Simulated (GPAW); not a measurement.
Entries from a set of simulations; values are calculated unless marked as measured.

```json
{"subject": "Work function of 1T-MnI2 monolayer at several levels", "lattice_ang": [[4.1662, 0.0, 0.0], [-2.0831, 3.608, 0.0], [0.0, 0.0, 21.3021]], "atoms": [["I", 0.6667, 0.3333, 0.4225], ["Mn", 0.0, 0.0, 0.5], ["I", 0.3333, 0.6667, 0.5775]], "method": "GPAW, PAW setups; slab in vacuum (and 2 further levels or steps)", "program": "GPAW 26.7.0", "settings_of_one_run": "mode pw, cutoff 400 eV, PBE, k mesh (9, 9), fermi-dirac smearing, smearing width 0.05 eV, nbands 160, dipole on, probe 6.8 Å, vac 9 Å, collinear spin, starting moments 0 4 0 μB", "cost": "10 runs, 28 min in all on 1 thread of INTEL XEON PLATINUM 8581C at 2.10GHz (Emerald Rapids), shared host (the runs of this entry)", "notes": "Work functions of a gapped slab move with the place of the Fermi level in the gap; over the runs without a planted fault the highest filled level on the mesh lies 5.32 (lcao) to 5.75 eV (vdW-DF2) under the upper vacuum level. One magnetic start was tried; another order may lie lower. The layer’s cell and atoms come from the relaxation; spin-orbit coupling and temperature are left out.", "results": {"work_function_upper_and_lower_face_fermi_level_placed_in_the_gap_by_the_smearing": "4.882 and 4.889 eV", "ionisation_energy_from_the_upper_face_highest_filled_level_on_the_mesh": "5.47 eV", "electron_affinity_from_the_upper_face_lowest_empty_kohn_sham_level_on_the_mesh": "4.27 eV", "dipole_along_the_normal": "7.0e-4 e Å"}}
```

[Logs are printed without paths, hosts, clocks, repeated set-up lines and the standing remarks that a program may print on its own settings, such as how far it seeks lower states.]

[Hosts, paths, dates, database ids (printed as entryN), source tags and the programs' standing remarks are cut or masked in the printed files.]
